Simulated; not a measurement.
## From PBEsol to G0W0: MoS2/WS2 (heterobilayer)

How far does one-shot GW move the PBEsol gap of MoS2/WS2 (heterobilayer)?

Method: PBEsol, then G0W0 on it, plane waves, PAW.

## Step 1: Set-up

The cell holds 6 atoms: 1 Mo, 4 S and 1 W. Its edges and angles: a = 3.119 Å, b = 3.119 Å, c = 41.100 Å, α = 90.0°, β = 90.0°, γ = 120.0°. Regions: layer 1 (MoS2), 3 atoms (1 Mo and 2 S); layer 2 (WS2), 3 atoms (1 W and 2 S). Vacuum lies along c.

The structure was relaxed with PBEsol-D3(BJ). The runs that relaxed it are not among those shown. Spin-orbit coupling is left out unless a step names it. The default PAW set here is soft_1. Its files were made with PBE; for other functionals the partial waves and projectors stay those of PBE. The Coulomb interaction is cut off across the vacuum.

## Step 2: The PBEsol band structure

Levels along a band path and on the mesh show where this functional puts the band edges.

This step: DFT, PBEsol, plane waves, PAW.

File input.yaml:

```yaml
crystal:
  lattice:
    - [3.1191152314, 0.0, 0.0]
    - [-1.5595576157, 2.7012330277, 0.0]
    - [0.0, 0.0, 41.1]
  atoms:
    - { symbol: Mo, position: [0.3333333333, 0.6666666667, 0.4289241179] }
    - { symbol: S, position: [0.6666666667, 0.3333333333, 0.4668383711] }
    - { symbol: S, position: [0.6666666667, 0.3333333333, 0.3908891087] }
    - { symbol: W, position: [0.6666666667, 0.3333333333, 0.5708371554] }
    - { symbol: S, position: [0.0, 0.0, 0.6091108913] }
    - { symbol: S, position: [0.0, 0.0, 0.5325929808] }
  periodic: [true, true, false]
kpoints:
  mp_grid: { grid: [9, 9, 1] }
  band_path:
    path:
      - [0, 0, 0]
      - [0.5, 0, 0]
      - [0.3333333333333, 0.3333333333333, 0]
      - [0, 0, 0]
    npoints: 10
hamiltonian:
  xc: pbesol
  pseudopotentials: { kind: paw, paw: { folder: "./paw" } }
scf:
  occupations: { method: fermi_dirac, width: 0.02 }
  n_extra_bands: 6
output:
  eigenvalues: true
  write_density: true
  write_potential: true
  elf: true
  volumetric_format: npy
```

Started as:

```
dft run input.yaml --threads 3 --pin off --max-ram 92160MiB --backend cuda --events-out ev --progress --plain --runs-dir out --devices 1 --max-vram 13GiB
```

Numbers of over 12 decimals in the logs are rounded to 6 here.

Log:

```text
Warning: <dir> the record states the generating functional pbe (its physics header spells it `PBE`), which answers neither for hamiltonian.xc's functional nor for the pbesol family's — results may be inconsistent (PPs are generated against a specific XC)
Warning: <dir> the record states the generating functional pbe (its physics header spells it `PBE`), which answers neither for hamiltonian.xc's functional nor for the pbesol family's — results may be inconsistent (PPs are generated against a specific XC)
Warning: <dir> the record states the generating functional pbe (its physics header spells it `PBE`), which answers neither for hamiltonian.xc's functional nor for the pbesol family's — results may be inconsistent (PPs are generated against a specific XC)
scf.n_extra_bands = 6 over 26 filled bands (N_el = 52.0): the run solves 32 bands
GPUs: using 1 of 1 available (devices: 1).
Engine: dft, x86_64-unknown-linux-gnu
Pseudopotentials: kind: paw
Pseudopotential: Mo, paw, valence charge 14, recommended cutoff 420 eV (normal), <dir>
Pseudopotential: S, paw, valence charge 6, recommended cutoff 420 eV (normal), <dir>
Pseudopotential: W, paw, valence charge 14, recommended cutoff 420 eV (normal), <dir>
Functional definition: PBEsol
  exchange = pbesol_x
  correlation = pbesol_c
device memory: the entry about to start is reckoned to put 3.0 GiB on a device that reports 34.4 GiB free (of which the cap on the GPU budget leaves the run 13.0 GiB)
GPU FFT provider: cuFFT
GPU libraries: cuBLAS 13.8.2, cuFFT 12.4.0, cuSOLVER 12.3.4
Crystal: 6 atoms, lattice volume = 346.286 Å³
Basis set: ecut = 420 eV, 6713 PW (Γ)
Bands: 32, of which v1, the nominal top of the filled ones, is band 26 counted from 1 (25 counted from 0)
Symmetry: 6 space group operations
Space group: P3m1 (ITA 156), of the structure as read, at distance tolerance 7.0e-5 Å
k-points: 12 of 81 (time reversal used)
Non-local potential: Mo, projectors of the file, l = 0: 3, l = 1: 2, l = 2: 2, l = 3: 1
Non-local potential: S, projectors of the file, l = 0: 2, l = 1: 2, l = 2: 1
Non-local potential: W, projectors of the file, l = 0: 3, l = 1: 2, l = 2: 2, l = 3: 1
PAW form: soft (Blöchl's): semilocal exchange-correlation on the pseudo side does not see the compensation charge
PAW frozen core: Mo, regenerated for the run's functional, and the local potential with it (the file was generated under x = pbe(κ = 0.804, μ = 0.219515), c = pbe(β = 0.066725))
PAW frozen core: S, regenerated for the run's functional, and the local potential with it (the file was generated under x = pbe(κ = 0.804, μ = 0.219515), c = pbe(β = 0.066725))
PAW frozen core: W, regenerated for the run's functional, and the local potential with it (the file was generated under x = pbe(κ = 0.804, μ = 0.219515), c = pbe(β = 0.066725))
PAW one-centre angular grid: Mo, 590 points (default); XC on 64 Gauss nodes
PAW one-centre angular grid: S, 110 points (default); XC on 64 Gauss nodes
PAW one-centre angular grid: W, 590 points (default); XC on 64 Gauss nodes
Initial wavefunctions: pseudopotential atomic-orbital guess
GPU buffer pool allocated for 165888 grid points (all kernels)
GPU transforms: local potential and band sums: pruned to the plane-wave sphere, on 24×24×288
Functional: x = pbesol(κ = 0.804, μ = 0.123457), c = pbesol(β = 0.046)
SCF iter   1: F=—  HF=-18702.009227 eV  |F-HF|=—  |Δ(HF+E_count)|=         —  Δρ=3.76e-2  dr2=6.76e0  ethr=3.10e-3  ⟨swp⟩=19.5  Hψ=3583  notcnv=0
preconditioner: auto → Resta (q_TF=auto, 1.989 Å⁻¹)  ε∞=2.9  [insulator: Δε(μ)=0.963 eV  Ē_g=8.798 eV  σ=0.020 eV  W_gap=1.00  n_scr=26 (ndim 8)  ℏωp=12.0 eV  f_vac=0.689  D(μ)=0.00/eV (n_scr^D=0)  ε∞_Penn≈2.9  vacuum switching on, ρ_ref=5.6e-3 e/Å³]
SCF iter   2: F=—  HF=-18700.816011 eV  |F-HF|=—  |Δ(HF+E_count)|=    1.19e0  Δρ=2.06e-2  dr2=4.20e0  ethr=3.10e-3  ⟨swp⟩=4.6  Hψ=1111  notcnv=0  defer=12
preconditioner: auto → LDOS  [insulator: Δε(μ)=0.077 eV  Ē_g=8.103 eV  σ=0.020 eV  W_gap=0.73  n_scr=26 (ndim 8)  ℏωp=12.0 eV  f_vac=0.689  D(μ)=0.38/eV (n_scr^D=4)  ε∞_Penn≈3.2  β→1.0]
SCF iter   3: F=—  HF=-18700.589217 eV  |F-HF|=—  |Δ(HF+E_count)|=   2.27e-1  Δρ=1.22e-2  dr2=2.46e0  ethr=3.10e-3  ⟨swp⟩=5.2  Hψ=1113  notcnv=0  defer=12
SCF iter   4: F=—  HF=-18700.404772 eV  |F-HF|=—  |Δ(HF+E_count)|=   1.84e-1  Δρ=7.93e-3  dr2=2.18e0  ethr=3.10e-3  ⟨swp⟩=4.1  Hψ=714  notcnv=0  defer=12
SCF iter   5: F=—  HF=-18700.209316 eV  |F-HF|=—  |Δ(HF+E_count)|=   1.95e-1  Δρ=3.25e-3  dr2=9.37e-2  ethr=3.10e-3  ⟨swp⟩=3.9  Hψ=649  notcnv=0
SCF iter   6: F=—  HF=-18700.237374 eV  |F-HF|=—  |Δ(HF+E_count)|=   2.81e-2  Δρ=3.10e-3  dr2=1.91e-1  ethr=1.80e-4  ⟨swp⟩=4.6  Hψ=973  notcnv=0  defer=24
SCF iter   7: F=—  HF=-18700.221883 eV  |F-HF|=—  |Δ(HF+E_count)|=   1.55e-2  Δρ=1.57e-3  dr2=5.50e-2  ethr=1.80e-4  ⟨swp⟩=5.3  Hψ=1271  notcnv=0
SCF iter   8: F=—  HF=-18700.215844 eV  |F-HF|=—  |Δ(HF+E_count)|=   6.04e-3  Δρ=8.08e-4  dr2=9.01e-3  ethr=1.06e-4  ⟨swp⟩=4.3  Hψ=748  notcnv=0
SCF iter   9: F=—  HF=-18700.214525 eV  |F-HF|=—  |Δ(HF+E_count)|=   1.32e-3  Δρ=2.53e-4  dr2=3.39e-4  ethr=1.73e-5  ⟨swp⟩=3.4  Hψ=863  notcnv=0
SCF iter  10: F=—  HF=-18700.214525 eV  |F-HF|=—  |Δ(HF+E_count)|=   1.61e-7  Δρ=1.04e-4  dr2=4.29e-5  ethr=6.52e-7  ⟨swp⟩=3.2  Hψ=872  notcnv=0
SCF iter  11: F=—  HF=-18700.214847 eV  |F-HF|=—  |Δ(HF+E_count)|=   3.22e-4  Δρ=3.06e-5  dr2=8.95e-6  ethr=8.25e-8  ⟨swp⟩=3.4  Hψ=867  notcnv=0
SCF iter  12: F=—  HF=-18700.214846 eV  |F-HF|=—  |Δ(HF+E_count)|=   1.19e-6  Δρ=1.14e-5  dr2=1.42e-6  ethr=1.72e-8  ⟨swp⟩=3.1  Hψ=758  notcnv=0
SCF iter  13: F=—  HF=-18700.214846 eV  |F-HF|=—  |Δ(HF+E_count)|=   2.36e-8  Δρ=6.58e-6  dr2=5.46e-7  ethr=2.73e-9  ⟨swp⟩=3.2  Hψ=766  notcnv=0
SCF iter  14: F=-18700.214846 eV  HF=-18700.214846 eV  |F-HF|=5.24e-8  |Δ(HF+E_count)|=   4.29e-8  Δρ=2.84e-6  dr2=6.94e-8  ethr=1.92e-10  ⟨swp⟩=5.7  Hψ=1676  notcnv=0
SCF 1 converged in 14 iterations: F = -18700.214846 eV  dr2 = 6.94e-8
  greatest PAW one-centre occupation: 0.999 electrons in one spin orbital (limit 2), on the W atom at site 3 (counted from 0), in its partial waves of l = 0
device memory: the entry about to start is reckoned to put 3.9 GiB on a device that reports 36.8 GiB free (of which the cap on the GPU budget leaves the run 13.0 GiB)
NSCF: frozen V_eff on 31 k-points
WARN: The output density's exchange-correlation potential varies sharply where the density is thin. Do not read a vacuum level from v_tot or v_xc, or from such a field of the output density. On a cell that repeats whose density bears no net charge and no dipole along the vacuum's axis use v_es (v_loc + v_h of the components); under efield.dipole_correction with no amplitude use v_es + v_field, which holds any externa [...]
SCF converged after 14 iterations
Free energy (F): -18700.214846 eV
Harris-Foulkes:  -18700.214846 eV  (|F-HF|=5.24e-8)
Internal energy: -18700.214846 eV  (E = F + TS)
E sigma→0 (E₀):  -18700.214846 eV
Fermi energy:    -4.608084 eV
--- Per-component energies (eV) ---
  E_band       = -1200.904819
  E_kinetic    = 1273.137546
  E_local      = -196194.909983  (includes V_loc(G=0)·N_el)
  E_nonlocal   = 266.209882
  E_hartree    = 97301.497858
  E_xc         = -796.195794
  E_vxc        = -784.692905  (∫ρ·V_xc dr)
  E_paw        = -13974.558705  (= ΣΔE_a)
  E_vpaw       = -363.672557  (= ΣTr[D̂ρ^β])
  E_aug_tail   = 0.000195  (compensation charges beyond the density's cutoff)
  E_ewald      = 93423.925199
  E_core_change = 0.678955  (= ΣΔE_core)
  E_smearing   = -0.000000  (= −TS)
  E_closure    = 0.000000  (closes the sum)
  Σ components = -18700.214846   (vs F -18700.214846, Δ=0.00e0)
--- Band table (eV; the first three rows and the last of 12) ---
  k-point 0: bands = [... 22 lower, -7.3003, -7.2278, -6.2346, -5.1743, -2.9837, -2.9837, -2.7530, -2.7530, ... 2 higher]
  k-point 1: bands = [... 22 lower, -7.2529, -6.7837, -6.2607, -5.5379, -3.1720, -3.1299, -2.9757, -2.9686, ... 2 higher]
  k-point 2: bands = [... 22 lower, -7.5383, -6.9657, -6.6251, -6.4329, -3.7614, -3.3516, -3.3039, -3.0552, ... 2 higher]
  k-point 11: bands = [... 22 lower, -8.3161, -8.0384, -5.8546, -5.8062, -3.9931, -3.7438, -2.9004, -2.6423, ... 2 higher]
```

The job ended after 14 s (1 × NVIDIA H100 80GB HBM3 (shared by 6 runs) with 3 threads of AMD EPYC 7R13 (Zen 3), shared host; peak memory 1 GiB).

Numbers from this step:

- filled bands: 26
- gap: 1.106 eV
- valence top at: Γ
- conduction bottom at: k = (0.167, 0.167, 0.000)
- least direct gap: 1.813 eV
- cell height: 41.10 Å
- thickness between outer atoms: 8.969 Å
- ionisation potential (top face): 5.090 eV
- electron affinity (top face): 3.983 eV

Over mesh and path the gap is 1.106 eV, from k = Γ to k = (0.167, 0.167, 0.000). The least direct gap found is 1.813 eV, at k = (0.333, 0.333, 0.000). On the 9×9×1 mesh alone the same run gives 1.181 eV, so that mesh misses an edge of PBEsol: 1.181 − 1.106 = +0.075 eV. The program's warnings for this run: pseudo functional mismatch; xc potential rough in thin density.

Electronic bands along the path, in eV, zero at the top of the highest nominally filled band:

| point | band 23 | band 24 | band 25 | band 26 | band 27 | band 28 | band 29 | band 30 |
| --- | --- | --- | --- | --- | --- | --- | --- | --- |
| Γ | -2.13 | -2.05 | -1.06 | 0.00 | 2.19 | 2.19 | 2.42 | 2.42 |
| halfway | -2.40 | -1.90 | -1.62 | -1.45 | 1.40 | 1.75 | 1.90 | 2.07 |
| M | -1.81 | -1.63 | -1.52 | -1.38 | 1.78 | 2.29 | 2.51 | 2.74 |
| halfway | -2.87 | -2.59 | -1.08 | -0.97 | 1.64 | 2.13 | 2.56 | 2.76 |
| K | -3.14 | -2.86 | -0.68 | -0.63 | 1.18 | 1.43 | 2.27 | 2.53 |
| halfway | -2.04 | -1.69 | -1.55 | -1.51 | 1.11 | 1.51 | 1.94 | 2.12 |
| Γ | -2.13 | -2.05 | -1.06 | 0.00 | 2.19 | 2.19 | 2.42 | 2.42 |

Valence density in the ca plane at fractional y = 0.333, with atoms of S and W within 0.2 Å of it. It is the smooth field of the valence electrons, not physical close to the nuclei.

Ten steps, logarithmic in the rise over the least value, from '0' (0.0 e/Å³) to '9' (5.5 e/Å³), each cell a mean:
```
00000000000000001345665444556653222344567764
00000000000000002466665434566665311234699985
00000000000000002466466434564565311234799985
00000000000000002466665434566664312234689975
00000000000000001245555444455543222344567754
00000000000000000123444555444332123455444444
00000000000000000112334565433221123455443344
00000000000000000123444455444432123455444444
```
Columns run along c (16.0 Å, from fractional 0.22 to 0.60 of the cell), rows up along a (3.1 Å). Atoms in or near the plane, at fractional coordinates: S at (0.47, 0.67), S at (0.39, 0.67), W at (0.57, 0.67).

Electrostatic potential energy in the ca plane at fractional y = 0.333, with atoms of S and W within 0.2 Å of it. With pseudopotentials it is smooth inside the atoms' cores, unlike the true potential.

Values in eV, 5 rows by 16 columns, each cell a mean:
```
  0   0   0   0   0   0 -10 -33 -10 -11 -34  -8  -2  -8 -38 -26
  0   0   0   0   0   0 -19 -44 -13 -16 -44 -17  -1 -10 -48 -37
  0   0   0   0   0   0 -10 -34 -11 -11 -34  -8  -2  -8 -38 -27
  0   0   0   0   0   0  -2  -6 -16 -15  -6  -2  -5 -11 -10  -9
  0   0   0   0   0   0  -2  -5 -15 -15  -5  -2  -5 -11 -10  -9
```
Columns run along c (16.0 Å, from fractional 0.22 to 0.60 of the cell; values clipped at the 3rd and 97th percentile), rows up along a (3.1 Å). Atoms in or near the plane, at fractional coordinates: S at (0.47, 0.67), S at (0.39, 0.67), W at (0.57, 0.67).

(Continued in part 2 of 2.)

[Paths, hosts, dates, memory and timing lines, banners, echoed tables and standing remarks are left out of the program output.]

[Logs are printed without paths, hosts, clocks, repeated set-up lines and the standing remarks that a program may print on its own settings, such as how far it seeks lower states.]

[Runs of the session that timed out or met a known fault of the program may be left out.]

[Cells called generated may have been cut or substituted from an entry of the Crystallography Open Database or the Materials Project.]

[Hosts, paths, dates, database ids (printed as entryN), source tags and the programs' standing remarks are cut or masked in the printed files.]
